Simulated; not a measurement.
# Li (Im-3m): ballistic conductance, part 3 of 3

Wanted: the ballistic conductance of Li (Im-3m) along low-index directions, as a figure of merit for narrow wires.

unnamed code; plane-wave DFT, PBE, PAW files; ballistic transport by layer matching (Landauer), zero bias.

So far. Step 5 (Current along the normal of (211)): The ballistic conductance of the lead is 7.6e14 S/m², 1.8 % over the 7.5e14 S/m² of the last finished run, within the error estimates, leads' steps apart, of 3.7 and 2.8 %.

## 8. Transmission mesh of span 40 Å

This rung of the mesh ladder takes 14×14 points.

File input.yaml:

```yaml
crystal:
  lattice:
    - [3.0397491673, 0.0, 0.0]
    - [-1.0132497224, 2.8659029991, 0.0]
    - [0.0, 0.0, 4.9638896039]
  atoms:
    - { symbol: Li, position: [0.0, 0.0, 0.0] }
    - { symbol: Li, position: [0.5, 0.5, 0.5] }
hamiltonian:
  xc: pbe
scf:
  occupations: { method: methfessel_paxton, width: 0.05 }
kpoints:
  mp_grid: { grid: [14, 14, 8] }
output:
  transmission:
    leads: [[0, 0]]
    kmesh: [14, 14]
    e_range: [-0.27, 0.27]
    de: 0.036
```

Launch:

```bash
> dft run input.yaml --threads 4 --pin off --max-ram 14336MiB --backend cpu --events-out ev --progress --plain --runs-dir out
```

Numbers of over 12 decimals in the logs are rounded to 6 here.

Log:

```text
[...]
Crystal: 2 atoms, lattice volume = 43.244 Å³
Basis set: ecut = 420 eV, 849 PW (Γ)
Bands: 7, of which v1, the nominal top of the filled ones, is band 3 counted from 1 (2 counted from 0)
Symmetry: 16 space group operations
[...]
k-points: 285 of 1568
[...]
SCF iter   1: F=—  HF=-409.364109 eV  |F-HF|=—  |Δ(HF+E_count)|=         —  Δρ=1.89e-4  dr2=1.30e-5  ethr=1.77e-3  ⟨swp⟩=4.0  Hψ=13637  notcnv=0
[...]
SCF iter   3: F=-409.364101 eV  HF=-409.364101 eV  |F-HF|=9.20e-9  |Δ(HF+E_count)|=   5.75e-6  S|Δr|=    0.00e0  Δρ=9.09e-6  dr2=3.26e-8  ethr=1.67e-9  ⟨swp⟩=2.0  Hψ=7492  notcnv=0
SCF 1 converged in 3 iterations: F = -409.364101 eV  dr2 = 3.26e-8
[...]
transmission: 42 of 399 steps passed
transmission: 84 of 399 steps passed
[...]
transmission: 399 of 399 steps passed
SCF converged after 3 iterations
[...]
Free energy (F): -409.364101 eV
[...]
Internal energy: -409.364119 eV  (E = F + TS)
E sigma→0 (E₀):  -409.364105 eV
Entropy (-TS):   0.000018 eV (0.009 meV/atom)
Fermi energy:    0.815474 eV
[...]
--- Band table (eV; the first three rows and the last of 285) ---
[...]
--- Transmission ---
  basis      : 77 plane waves across, 7 finite elements along
  points     : 57, standing for a mesh of 14 x 14
[...]
crystal 0  : Li2, at the sites [0, 0], period 4.9639 Å: whole cells are its period
[...]
filled         : 2.6 meV under the level at which it is neutral
    channels       : 8.826531e-1 a spin
[...]
slowest decay  : 0.2066 /Å at (0.5000, 0.4286)
```

Elapsed: 12 s, on 4 threads of Arm Neoverse V1, shared host; peak memory 0.36 GiB.

The run finished with changed settings (output.transmission.kmesh = [14, 14]); it serves as a test.

## 9. Transmission mesh of span 130 Å: output.transmission.kmesh = [46, 46]

This rung of the mesh ladder takes 46×46 points.

input.yaml: that of step 8 with these lines changed.

```diff
@@ -17,3 +17,3 @@
     leads: [[0, 0]]
-    kmesh: [14, 14]
+    kmesh: [46, 46]
     e_range: [-0.27, 0.27]
```

Log:

```text
[...]
Crystal: 2 atoms, lattice volume = 43.244 Å³
Basis set: ecut = 420 eV, 849 PW (Γ)
Bands: 7, of which v1, the nominal top of the filled ones, is band 3 counted from 1 (2 counted from 0)
Symmetry: 16 space group operations
[...]
k-points: 285 of 1568
[...]
SCF iter   1: F=—  HF=-409.364109 eV  |F-HF|=—  |Δ(HF+E_count)|=         —  Δρ=1.89e-4  dr2=1.30e-5  ethr=1.77e-3  ⟨swp⟩=4.0  Hψ=13637  notcnv=0
[...]
SCF iter   3: F=-409.364101 eV  HF=-409.364101 eV  |F-HF|=9.20e-9  |Δ(HF+E_count)|=   5.75e-6  S|Δr|=    0.00e0  Δρ=9.09e-6  dr2=3.26e-8  ethr=1.67e-9  ⟨swp⟩=2.0  Hψ=7492  notcnv=0
SCF 1 converged in 3 iterations: F = -409.364101 eV  dr2 = 3.26e-8
[...]
transmission: 392 of 3871 steps passed
transmission: 777 of 3871 steps passed
[...]
transmission: 3871 of 3871 steps passed
SCF converged after 3 iterations
[...]
Free energy (F): -409.364101 eV
[...]
Internal energy: -409.364119 eV  (E = F + TS)
E sigma→0 (E₀):  -409.364105 eV
Entropy (-TS):   0.000018 eV (0.009 meV/atom)
Fermi energy:    0.815474 eV
[...]
--- Band table (eV; the first three rows and the last of 285) ---
[...]
--- Transmission ---
  basis      : 77 plane waves across, 7 finite elements along
  points     : 553, standing for a mesh of 46 x 46
[...]
crystal 0  : Li2, at the sites [0, 0], period 4.9639 Å: whole cells are its period
[...]
filled         : 17.8 meV under the level at which it is neutral
    channels       : 8.482987e-1 a spin
[...]
slowest decay  : 0.0546 /Å at (0.4783, 0.0652)
```

Elapsed: 1.8 min, on 4 threads; peak memory 0.36 GiB; 6.7 min of CPU time.

Numbers from this step:

```yaml
cell_area: 8.712 Å²
ballistic_conductance_of_the_lead: 7.52e14 S/m²
estimated_errors_of_the_lead_s_conductance: 0, 1.4, 0.5 % (band edges, k-mesh, distance from neutral)
lead_conductance_per_cell: 0.8454 G₀
```

Per spin. Table of open channels, zone mean, lead by energy, zero at the Fermi level:

```csv
energy (eV),"open channels, zone mean, lead"
-0.270,0.772
-0.234,0.785
-0.198,0.793
-0.162,0.801
-0.126,0.805
-0.090,0.824
-0.054,0.835
-0.018,0.841
0.018,0.848
0.054,0.860
0.090,0.869
0.126,0.875
0.162,0.886
0.198,0.903
0.234,0.914
0.270,0.921
```

Open channels over k1 and k2. At -0.0180 eV from the Fermi level (the log's summary may quote the solved energy on the other side of it).

Ten even steps from '0' (0.00) to '9' (1.31), each cell a mean:
```
003677777777777775433331000000
057777777777777777761000000000
377777777777777777777610000000
777777777777777777777773000000
777777777777777777777777400001
777777777777777777777777761004
777777777777777777777777777204
777777777777777777777777777624
777777777777777777777777777766
777777777777777777777777777775
977777777777777777777777777777
777777777777777777777777777777
667777777777777777777777777777
727777777777777777777777777777
721677777777777777777777777777
720267777777777777777777777777
610005777777777777777777777777
400000377777777777777777777777
300000016777777777777777777777
000000000467777777777777777775
000000000003677777777777777761
000013367777757977777777774100
```
Columns: k1 (b1) from -0.5 to 0.478; rows upwards: k2 (b2) from -0.5 to 0.478.

## 10. Conductance against the mesh

This step: plane-wave DFT, PBE, PAW files; ballistic transport by layer matching (Landauer), zero bias; conductance against the mesh across the current.

Table of ballistic conductance of the lead by span of the mesh:

```csv
span of the mesh (Å),ballistic conductance of the lead (S/m²)
20.0,7.7e14
40.0,7.8e14
80.0,7.5e14
130.0,7.5e14
```

## 11. Results

```
Sharvin conductance along the normal of (100) : 7.6e14 S/m²
Sharvin conductance along the normal of (110) : 7.5e14 S/m²
Sharvin conductance along the normal of (211) : 7.6e14 S/m²
DOS at the Fermi level per atom               : 0.481 states/eV an atom
r.m.s. Fermi speed                            : 8.6e5 m/s
resistivity × relaxation time                 : 1.1e-21 Ω m s
```

**Reading.** Li (Im-3m) conducts ballistically at 0.75 to 0.76×10¹⁵ S/m², below copper's free-electron value, G0 k_F²/4π = 1.14×10¹⁵ S/m² for k_F = 1.36 Å⁻¹. The mean over these directions is 0.75×10¹⁵ S/m²; for a spherical Fermi surface 3/(4 G/A) would give ρλ = 10.0×10⁻¹⁶ Ω m², and narrow wires want a small ρλ. The best direction conducts 1.8 % more than the worst; with an error estimate of up to 3.7 % on each value, that isn't resolved. With the measured resistivity, 9.55 µΩ cm at 300 K (CRC Handbook of Chemistry and Physics, 84th ed., 2003, Electrical Resistivity of Pure Metals), ρτ gives a relaxation time of 12 fs and a mean free path near 10 nm. A ballistic conductance counts channels; it says nothing of how often electrons scatter.

[Logs are printed without paths, hosts, clocks, repeated set-up lines and the standing remarks that a program may print on its own settings, such as how far it seeks lower states.]

[Hosts, paths, dates, database ids (printed as entryN), source tags and the programs' standing remarks are cut or masked in the printed files.]
